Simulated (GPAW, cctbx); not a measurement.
# CaI2: what bonding does to one electron reflection, worked out

CaI2, P-3m1 (no. 164), a = 4.5540 Å, b = 4.5540 Å, c = 7.7804 Å, α = 90.00°, β = 90.00°, γ = 120.00°.

```
atom  mult.    x    y       z
  I1      2  1/3  2/3  0.2265
 Ca1      1    0    0       0
```

The structure was built from the CdI2 structure type, with a starting volume within about 10 % of a database entry's, and then relaxed; it need not be the stable form.

A DFT run (GPAW, PBE, 450 eV, 5×5×3 k-points (along the axes of the calculation cell), Fermi–Dirac width 0.05 eV) gives the static X-ray structure factor of 001 as 33.832 e for the conventional cell; superposed free atoms give 33.753 e. **Problem.** Find the Fourier component V of the crystal potential and the two-beam extinction distance at 300 kV in both cases.

## 1. Geometry

The cell volume is Ω = 139.74 Å³ and d(001) = 7.7804 Å, so g = 1/d = 0.1285 Å⁻¹.

## 2. The nuclei

Electrons feel nuclei as well as electrons, so the nuclear charges are summed with the same phases.

Phase sums Σ exp(2πi h·x), turned so that the total is real and positive: I +0.294, Ca +1.000. Then F_Z = 53 × (+0.294) + 20 × (+1.000) = 35.60 e. The electron term has the same sign for this reflection.

## 3. Mott–Bethe

Poisson's equation, term by term, gives V = (e/4πε₀)(F_Z − F)/(πΩg²), with e/4πε₀ = 14.3996 V Å.

The prefactor is 14.3996 × 7.7804²/(π × 139.74) = 1.98559 V per electron. Free atoms: (35.60 − 33.753) × 1.98559 = 3.675 V. Crystal: (35.60 − 33.832) × 1.98559 = 3.518 V. F changes by +0.23 % and V by -4.3 %: the same 0.08 e is measured against F_Z − F = 1.9 e in place of F = 33.8 e.

## 4. Extinction distance

In the two-beam case ξ = 1/(λU) with U = 2γm₀eV/h², that is ξ = 150.41 V Å²/(γλV).

At 300 kV, λ = 0.01969 Å and γ = 1.5871. Free atoms: ξ = 1310 Å. Crystal: ξ = 1368 Å. The thickness fringes go as sin²(πt/ξ), so the two patterns slip by a quarter of a period when t|1/ξ₁ − 1/ξ₀| = 1/4, at t ≈ 767 nm. Thermal motion, absorption and many-beam coupling, left out here, change a real pattern.

## 5. Answer

V(001) is 3.52 V against 3.67 V, and ξ is 1368 against 1310 Å. Limits: static atoms, two beams.

Run times and hardware (CaI2), all on 1 thread of Intel Xeon at 2.80GHz (Skylake/Cascade Lake), shared host:

| program | run | level | atoms | k-mesh | cutoff | wall time |
| --- | --- | --- | --- | --- | --- | --- |
| GPAW | relaxation | PBE | 3 | 4×4×2 | 570 eV | 4.3 min |
| GPAW | SCF and density | PBE | 3 | 5×5×3 | 450 eV | 23 s |
| cctbx | structure factors | – | – | – | – | 0.45 s |

Each time is that of one step. Some steps read the files of earlier runs, which need not all be listed here.

[Outputs are excerpts: Python notices, other lines and further rows are left out; steps that failed or that the build refused (PBEsol, TPSS) are not shown.]

[Logs are printed without paths, hosts, clocks, repeated set-up lines and the standing remarks that a program may print on its own settings, such as how far it seeks lower states.]
